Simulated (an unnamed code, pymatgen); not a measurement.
## Zr₃HN₂: calculated diffraction lines

Space group P-3m1 (no. 164), a = 3.1983 Å, c = 7.9723 Å.

```
site  atom    x    y       z
  2d    Zr  2/3  1/3  0.8289
  1b    Zr    0    0     1/2
  2d     N  2/3  1/3  0.3371
  1a     H    0    0       0
```

The structure is made up (other elements in a known structure type) and was relaxed with DFT (PBEsol) in that symmetry; it need not be stable.

Predict the lines for neutrons of λ = 1.494 Å, 5° to 85° (lines of intensity 0.1 or more), with no thermal factor.

| 2θ (°) | d (Å) | I | hkl |
| --- | --- | --- | --- |
| 10.753 | 7.9723 | 49.5 | 001 |
| 21.602 | 3.9862 | 11.1 | 002 |
| 31.292 | 2.7698 | 16.6 | 100 |
| 32.651 | 2.6574 | 1.3 | 003 |
| 33.179 | 2.6164 | 17.0 | 011 |
| 38.345 | 2.2746 | 100.0 | 012 |
| 44.024 | 1.9931 | 3.0 | 004 |
| 45.854 | 1.9176 | 17.1 | 013 |
| 55.000 | 1.6178 | 53.3 | 104 |
| 55.696 | 1.5991 | 46.8 | 110 |
| 55.873 | 1.5945 | 1.1 | 005 |
| 56.905 | 1.5679 | 13.0 | 111 |
| 60.439 | 1.4842 | 10.5 | 112 |
| 65.285 | 1.3849 | 4.8 | 200 |
| 65.446 | 1.3819 | 8.9 | 105 |
| 66.074 | 1.3702 | 2.3 | 113 |
| 66.388 | 1.3645 | 5.3 | 201 |
| 68.415 | 1.3287 | 11.3 | 006 |
| 69.643 | 1.3082 | 38.1 | 202 |
| 73.582 | 1.2473 | 8.2 | 114 |
| 74.925 | 1.2281 | 8.2 | 203 |
| 77.150 | 1.1980 | 7.5 | 106 |
| 81.975 | 1.1389 | 2.3 | 007 |
| 82.116 | 1.1373 | 31.0 | 024 |
| 82.842 | 1.1291 | 3.7 | 115 |

The strongest lines are 012 at 38.34°, 104 at 55.00° and 001 at 10.75°. These are simulated lines (pymatgen; kinematic powder neutron diffraction, constant wavelength, bound coherent scattering lengths of natural elements, Lorentz factor 1/(sin² θ cos θ), nuclear scattering alone). In this Laue class inequivalent planes fall at the same angle; a line is named by one strong member, which may differ between radiations.

Wall times of the underlying runs (Zr3HN2), all on 4 threads of Intel Xeon Platinum 8581C at 2.10GHz (Emerald Rapids), shared host:

| program | run | level | atoms | k-mesh | cutoff | wall time |
| --- | --- | --- | --- | --- | --- | --- |
| pymatgen | neutron powder pattern | – | – | – | – | 1 s |
| unnamed code | cell relaxation | PBEsol | 6 | 9×9×4 | 420 eV | 7.1 s |

[Logs are printed without paths, hosts, clocks, repeated set-up lines and the standing remarks that a program may print on its own settings, such as how far it seeks lower states.]

[A formula made up here can match a known compound.]
